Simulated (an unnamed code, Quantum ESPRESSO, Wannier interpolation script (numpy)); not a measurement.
# free-standing triangular Fe monolayer, spacing 2.822 A: intrinsic Hall effects

How large a transverse current does the Berry curvature of free-standing triangular Fe monolayer, spacing 2.822 A drive, and how does it follow the filling?

Method: PBEsol, plane waves, spinors with spin–orbit coupling; Wannier interpolation on the unnamed code's states.

### Step 1. The structure

The cell holds 1 atom: 1 Fe. Cell: a = 2.822 Å, b = 2.822 Å, c = 14.000 Å, α = 90.0°, β = 90.0°, γ = 120.0°. model lattice. Vacuum lies along c.

 

### Step 2. Self-consistent run

Anomalous and spin Hall currents need spin–orbit coupling here, so the states are spinors from the start. The run fixes the density and the energy scale for the windows of the Wannier step. With the coupling on, the direction of the moments lowers the symmetry and decides which components may be finite. A path through the zone is solved too, as a test for the model.

Starting order: parallel moments, majority spin along (0.00, 0.00, 1.00).

input.yaml reads:

```yaml
crystal:
  lattice:
    - [2.822, 0.0, 0.0]
    - [-1.411, 2.443924, 0.0]
    - [0.0, 0.0, 14.0]
  atoms:
    - { symbol: Fe, position: [0.0, 0.0, 0.5], spin: 2.8, spin_axis: [0.0, 0.0, 1.0] }
kpoints:
  mp_grid: { grid: [9, 9, 1] }
  band_path:
    path:
      - [0.0, 0.0, 0.0]
      - [0.4999999762, 3.18e-08, 0.0]
      - [0.3333333175, 0.333333381, 0.0]
      - [0.0, 0.0, 0.0]
    npoints: 15
scf:
  occupations: { method: fermi_dirac, width: 0.05 }
  n_extra_bands: 12
  max_iter: 120
hamiltonian:
  xc: pbesol
  pseudopotentials: { kind: nc_fr }
magnetization:
  noncollinear: true
  spin_orbit: true
basis:
  ecutwfc: 980.0
output:
  write_bands: true
  eigenvalues: true
checkpoint:
  write: ck
accuracy: high
```

The run is started by

```
> dft run input.yaml --threads 2 --pin off --max-ram 6144MiB --backend cpu --events-out ev --progress --plain --runs-dir out
```

Numbers of over 12 decimals in the logs are rounded to 6 here.

The program printed:

```text
Warning: basis.ecutwfc = 980 eV is below the records' recommended 1224.512381 eV, and the density's cutoff is lower with it unless basis.ecutrho_ratio is high enough to keep the records' density cutoff: compare with a run at a higher cutoff
scf.n_extra_bands = 12 over 16 filled bands (N_el = 16.0): the run solves 28 bands
Engine: dft, aarch64-unknown-linux-gnu
Pseudopotentials: kind: nc_fr
Pseudopotential: Fe, nc_fr, valence charge 16, recommended cutoff 1224.512381 eV (normal), Fe.nc_fr.paw (PseudoDojo's, or run here from an input of PseudoDojo's: the run reads no file of this project's for it)
Functional definition: PBEsol
  exchange = pbesol_x
  correlation = pbesol_c
Crystal: 1 atoms, lattice volume = 96.555 Å³
Basis set: ecut = 980 eV, 6689 PW (Γ)
Bands: 28, of which v1, the nominal top of the filled ones, is band 16 counted from 1 (15 counted from 0)
Symmetry: 12 space group operations + 12 with time reversal
Magnetic group: BNS 191.240 (UNI 1470), of the structure as read, at distance tolerance 4.6e-5 Å
k-points: 12 of 81 (time reversal used)
Projection manifold: j_resolved (fully-relativistic pseudo-atomic orbitals)
Non-local potential: Fe, projectors of the file, l = 0: 2, l = 1: 4, l = 2: 4
Initial density: superposition of atomic densities (neutral atoms: chi_scale 0, normalization atom)
Starting moments: Σ|m| = 2.8 μB on 1 of 1 site
Initial wavefunctions: pseudopotential atomic-orbital guess
Functional: x = pbesol(κ = 0.804, μ = 0.123457), c = pbesol(β = 0.046)
SCF iter   1: F=—  HF=-3404.385356 eV  |F-HF|=—  |Δ(HF+E_count)|=         —  Δρ=6.74e-2  dr2=2.06e0  dr2_m=1.01e0  ethr=3.10e-3  |M|=2.91e0 ∫|m|=2.92e0 μB  |m|>n=1.4e-1 m-floor=1.4e-1 τ_xc=0.0e0 mc-row=1.4e-1  β_m=1.00  ⟨swp⟩=8.1  Hψ=2145  notcnv=0  defer=16
preconditioner: auto → none  [metal: Δε(μ)=0.056 eV  Ē_g=7.646 eV  σ=0.050 eV  W_gap=0.27  n_scr=8 (ndim 8)  ℏωp=10.7 eV  f_vac=0.682  D(μ)=2.18/eV (n_scr^D=8)  sad-step TF]
SCF iter   2: F=—  HF=-3404.380585 eV  |F-HF|=—  |Δ(HF+E_count)|=   4.77e-3  Δρ=2.16e-2  dr2=5.61e-1  dr2_m=4.82e-2  ethr=3.10e-3  |M|=2.92e0 ∫|m|=3.06e0 μB  |m|>n=6.7e-2 m-floor=6.7e-2 τ_xc=1.5e-3 mc-row=6.7e-2 uncertified=13698  β_m=1.00  ⟨swp⟩=2.4  Hψ=655  notcnv=0  defer=45
SCF iter   3: F=—  HF=-3404.247197 eV  |F-HF|=—  |Δ(HF+E_count)|=   1.33e-1  Δρ=1.21e-2  dr2=1.33e-1  dr2_m=1.40e-2  ethr=3.10e-3  |M|=2.93e0 ∫|m|=3.12e0 μB  |m|>n=5.2e-2 m-floor=5.2e-2 τ_xc=2.4e-3 mc-row=5.2e-2 uncertified=15928  β_m=1.00  ⟨swp⟩=2.1  Hψ=419  notcnv=0  defer=43
SCF iter   4: F=—  HF=-3404.217935 eV  |F-HF|=—  |Δ(HF+E_count)|=   2.93e-2  Δρ=7.65e-3  dr2=1.02e-2  dr2_m=1.30e-2  ethr=8.34e-4  |M|=2.94e0 ∫|m|=3.16e0 μB  |m|>n=2.7e-2 m-floor=2.7e-2 τ_xc=4.3e-3 mc-row=2.7e-2 uncertified=18490  β_m=1.00  ⟨swp⟩=2.8  Hψ=605  notcnv=0  defer=44
SCF iter   5: F=—  HF=-3404.224736 eV  |F-HF|=—  |Δ(HF+E_count)|=   6.80e-3  Δρ=3.91e-3  dr2=8.30e-3  dr2_m=1.17e-3  ethr=6.40e-5  |M|=2.96e0 ∫|m|=3.18e0 μB  |m|>n=2.0e-2 m-floor=2.1e-2 τ_xc=5.8e-3 mc-row=2.1e-2 uncertified=24032  β_m=1.00  ⟨swp⟩=2.1  Hψ=618  notcnv=0  defer=42
SCF iter   6: F=—  HF=-3404.222351 eV  |F-HF|=—  |Δ(HF+E_count)|=   2.39e-3  Δρ=1.84e-3  dr2=2.47e-4  dr2_m=7.89e-4  ethr=5.19e-5  |M|=2.97e0 ∫|m|=3.20e0 μB  |m|>n=8.1e-4 m-floor=8.1e-4 τ_xc=6.1e-3 mc-row=8.1e-4 uncertified=41984  β_m=0.30  ⟨swp⟩=2.0  Hψ=506  notcnv=0  defer=42
Mixer restart at iter 6: flushing history
spin-set hold released at iteration 6 (site moments contracting): the magnetisation degrees of freedom join the quasi-Newton model from the next iteration; the mixer history was flushed
SCF iter   7: F=—  HF=-3404.222501 eV  |F-HF|=—  |Δ(HF+E_count)|=   1.50e-4  Δρ=1.57e-3  dr2=8.57e-5  dr2_m=5.74e-4  ethr=1.54e-6  |M|=2.97e0 ∫|m|=3.20e0 μB  |m|>n=6.7e-2 m-floor=6.8e-2 τ_xc=6.4e-3 mc-row=6.8e-2 uncertified=31090  β_m=0.65  ⟨swp⟩=2.7  Hψ=473  notcnv=0  defer=42
SCF iter   8: F=—  HF=-3404.222776 eV  |F-HF|=—  |Δ(HF+E_count)|=   2.75e-4  Δρ=1.14e-3  dr2=1.04e-3  dr2_m=1.62e-4  ethr=5.36e-7  |M|=2.98e0 ∫|m|=3.21e0 μB  |m|>n=0.0e0 m-floor=0.0e0 τ_xc=8.8e-3 mc-row=0.0e0 uncertified=3344  β_m=0.54  ⟨swp⟩=2.8  Hψ=535  notcnv=0  defer=42
SCF iter   9: F=—  HF=-3404.222674 eV  |F-HF|=—  |Δ(HF+E_count)|=   1.02e-4  Δρ=4.90e-4  dr2=2.22e-4  dr2_m=8.32e-6  ethr=5.36e-7  |M|=2.98e0 ∫|m|=3.21e0 μB  |m|>n=5.9e-3 m-floor=6.1e-3 τ_xc=9.6e-3 mc-row=6.1e-3 uncertified=24584  β_m=0.47  ⟨swp⟩=3.0  Hψ=588  notcnv=0  defer=42
SCF iter  10: F=—  HF=-3404.222643 eV  |F-HF|=—  |Δ(HF+E_count)|=   3.04e-5  Δρ=2.11e-4  dr2=3.77e-6  dr2_m=1.00e-5  ethr=5.36e-7  |M|=2.98e0 ∫|m|=3.21e0 μB  |m|>n=1.1e-3 m-floor=1.1e-3 τ_xc=9.8e-3 mc-row=1.1e-3 uncertified=19212  β_m=0.74  ⟨swp⟩=2.0  Hψ=381  notcnv=0  defer=42
SCF iter  11: F=—  HF=-3404.222655 eV  |F-HF|=—  |Δ(HF+E_count)|=   1.21e-5  Δρ=7.71e-5  dr2=1.14e-6  dr2_m=1.35e-6  ethr=2.35e-8  |M|=2.99e0 ∫|m|=3.21e0 μB  |m|>n=0.0e0 m-floor=0.0e0 τ_xc=1.1e-2 mc-row=0.0e0 uncertified=5374  β_m=0.77  ⟨swp⟩=2.8  Hψ=528  notcnv=0  defer=42
SCF iter  12: F=—  HF=-3404.222658 eV  |F-HF|=—  |Δ(HF+E_count)|=   2.51e-6  Δρ=3.26e-5  dr2=8.28e-8  dr2_m=2.79e-7  ethr=6.25e-10  |M|=2.99e0 ∫|m|=3.21e0 μB  |m|>n=0.0e0 m-floor=0.0e0 τ_xc=1.0e-2 mc-row=0.0e0 uncertified=3458  β_m=0.88  ⟨swp⟩=10.9  Hψ=1956  notcnv=0
SCF iter  13: F=-3404.222659 eV  HF=-3404.222659 eV  |F-HF|=2.05e-8  |Δ(HF+E_count)|=   9.47e-7  Δρ=8.93e-6  dr2=6.72e-9  dr2_m=2.48e-8  ethr=5.17e-10  |M|=3.00e0 ∫|m|=3.21e0 μB  |m|>n=0.0e0 m-floor=0.0e0 τ_xc=1.0e-2 mc-row=0.0e0 uncertified=3450  ⟨swp⟩=5.0  Hψ=1163  notcnv=0
SCF 1 converged in 13 iterations: F = -3404.222659 eV  dr2 = 6.72e-9
NSCF: frozen V_eff on 46 k-points
SCF converged after 13 iterations
Magnetization: |M| = 2.9957 μB,  M = (+0.0000, -0.0000, +2.9957) μB
Absolute magnetization: 3.2125 μB (∫|m|)
  site 0: m = (-0.0000, +0.0000, +3.0591) μB, |m| = 3.0591 μB  (R = 1.16 Å)
Free energy (F): -3404.222659 eV
Harris-Foulkes:  -3404.222659 eV  (|F-HF|=2.05e-8)
Internal energy: -3404.198026 eV  (E = F + TS)
E sigma→0 (E₀):  -3404.210343 eV
Entropy (-TS):   -0.024633 eV (-24.633 meV/atom)
Fermi energy:    -1.304698 eV
--- Per-component energies (eV) ---
  E_band       = -529.919586
  E_kinetic    = 1564.921953
  E_local      = -9505.940694  (includes V_loc(G=0)·N_el)
  E_nonlocal   = -196.257052
  E_hartree    = 4043.275249
  E_xc         = -476.336213
  E_vxc        = -479.190677  (∫ρ·V_xc dr)
  E_ewald      = 1166.138730
  E_smearing   = -0.024633  (= −TS)
  E_closure    = 0.000000  (closes the sum)
  Σ components = -3404.222659   (vs F -3404.222659, Δ=0.00e0)
--- Band table (eV; the first three rows and the last of 12) ---
  k-point 0: bands = [... 12 lower, -3.7070, -3.3728, -3.3062, -1.2719, -1.0001, -0.9952, -0.8903, -0.8363, ... 8 higher]
  k-point 1: bands = [... 12 lower, -3.6330, -3.5648, -3.3572, -1.1701, -1.1234, -1.0801, -0.7899, -0.5213, ... 8 higher]
  k-point 2: bands = [... 12 lower, -3.8641, -3.4177, -3.3219, -1.4853, -1.3686, -0.8596, -0.3963, -0.3087, ... 8 higher]
  k-point 11: bands = [... 12 lower, -3.8656, -1.7058, -1.6524, -1.3442, -1.2931, -0.2206, 3.3907, 3.4338, ... 8 higher]
```

It took 69 s on 2 threads of Arm Neoverse N1, shared host; peak memory 0.8 GiB; 2.3 min of CPU time.

Reading the cycles: dr2 is the Hartree energy of the density residual (eV), the measure of convergence; HF is the Harris–Foulkes estimate of the energy, which meets the free energy F at convergence.

This step gave:

```
Fermi energy  : -1.305 eV
magnetization : 2.996 μB
```

Spin moment about the atom, smooth weight 0.5 Å wide by atom:

| atom | x (μB) | y (μB) | z (μB) | size |
| --- | --- | --- | --- | --- |
| Fe1 | 0.00 | 0.00 | 2.87 | 2.87 |

The run ends ferromagnetic, in the typed pattern.

The cutoff lies under the one recommended for these potentials, to save time; total energies need not be converged at it.

### Step 3. Wannier functions

Hall sums need up to millions of k-points, far too many to solve directly. Wannier functions carry the Hamiltonian from a coarse mesh to any point. States in the frozen window are kept exactly on the mesh, and the wide outer window gives the s and p orbitals states to project on.

Trial orbitals: Fe 4s, Fe 4p and Fe 3d (18 spinor functions). The windows are counted from the Fermi energy of the run before: outer to 38.0 eV above it, frozen to 3.0 eV.

input.yaml, the sections that differ from step 2:

```yaml
kpoints:
  mp_grid: { grid: [9, 9, 1] }
checkpoint:
  read: ck
  post_process_only: true
output:
  wannier:
    kmesh: [6, 6, 1]
    projections:
      - { species: Fe, l: s, shell: 4 }
      - { species: Fe, l: p, shell: 4 }
      - { species: Fe, l: d, shell: 3 }
    seedname: w
    disentanglement: { window: [-6.62, 36.7], frozen_window: [-6.62, 1.7] }
# crystal, scf, hamiltonian, magnetization, basis, accuracy: as in step 2
```

The program printed:

```text
[...]
Fe: the file doesn't list 4p, so it is added from the neutral free atom
[...]
Crystal: 1 atoms, lattice volume = 96.555 Å³
Basis set: ecut = 980 eV, 6689 PW (Γ)
Bands: 28, of which v1, the nominal top of the filled ones, is band 16 counted from 1 (15 counted from 0)
Symmetry: 12 space group operations + 12 with time reversal
[...]
k-points: 12 of 81 (time reversal used)
Projection manifold: j_resolved (fully-relativistic pseudo-atomic orbitals)
[...]
Stability of the state it starts from, as read at its close in the noncollinear treatment: not read negative (Ritz values of 1 − χ₀K, real part plus size of imaginary part, from 0.32 to 0.59, by its mixing steps under the symmetry group of the SCF that read it)
Starting moments: Σ|m| = 2.8 μB on 1 of 1 site; this step starts from the density that it was given
[...]
NSCF: frozen V_eff on 12 k-points
SCF 1: post-processed at a frozen density
[...]
the Wannier pass solved 10 of the 36 points of its mesh, and has the states at the others by symmetry: states obtained by the crystal's operations at points that were solved too leave a residual of 2.67e-13 eV (read by the count's bands and the next), within 1.11e-5 eV
[...]
post-processed at a frozen density (a non-self-consistent diagonalisation pass)
Frozen density: held to its close (this run's Kohn–Sham map moves it by 1.004 times the closing residual that it is held to, a close tighter than 2.5e-8 e/Å³ being held as that figure; up to 4 times is held)
Magnetization: |M| = 2.9957 μB,  M = (-0.0000, -0.0000, +2.9957) μB
Absolute magnetization: 3.2125 μB (∫|m|)
  site 0: m = (-0.0000, +0.0000, +3.0591) μB, |m| = 3.0591 μB  (R = 1.16 Å)
Free energy (F): -3404.222659 eV
[...]
Internal energy: -3404.198026 eV  (E = F + TS)
E sigma→0 (E₀):  -3404.210343 eV
Entropy (-TS):   -0.024633 eV (-24.633 meV/atom)
Fermi energy:    -1.304698 eV
[...]
--- Band table (eV; the first three rows and the last of 12) ---
  k-point 0: bands = [... 12 lower, -3.7070, -3.3728, -3.3062, -1.2719, -1.0001, -0.9952, -0.8903, -0.8363, ... 8 higher]
  k-point 1: bands = [... 12 lower, -3.6330, -3.5648, -3.3572, -1.1701, -1.1234, -1.0801, -0.7899, -0.5213, ... 8 higher]
  k-point 2: bands = [... 12 lower, -3.8641, -3.4177, -3.3219, -1.4853, -1.3686, -0.8596, -0.3963, -0.3087, ... 8 higher]
  k-point 11: bands = [... 12 lower, -3.8656, -1.7058, -1.6524, -1.3442, -1.2931, -0.2206, 3.3907, 3.4338, ... 8 higher]
```

It took 9 min on 2 threads; peak memory 2.2 GiB; 18 min of CPU time.

The run wrote the overlaps, projections and energies for the next step.

(Continued in part 2 of 2.)

[Logs and program files are shortened in this print: banners, set-up blocks, solver, clock and traceback lines can be left out without a mark of their own.]

[Logs are printed without paths, hosts, clocks, repeated set-up lines and the standing remarks that a program may print on its own settings, such as how far it seeks lower states.]

[Hosts, paths, dates, database ids (printed as entryN), source tags and the programs' standing remarks are cut or masked in the printed files.]

[Where a cell is said to come from a database of computed structures, the database is the Materials Project.]

[Lattice constants of own cells that a recipe calls measured were typed without a cited source.]

[This study's Quantum ESPRESSO runs used version 7.5.]
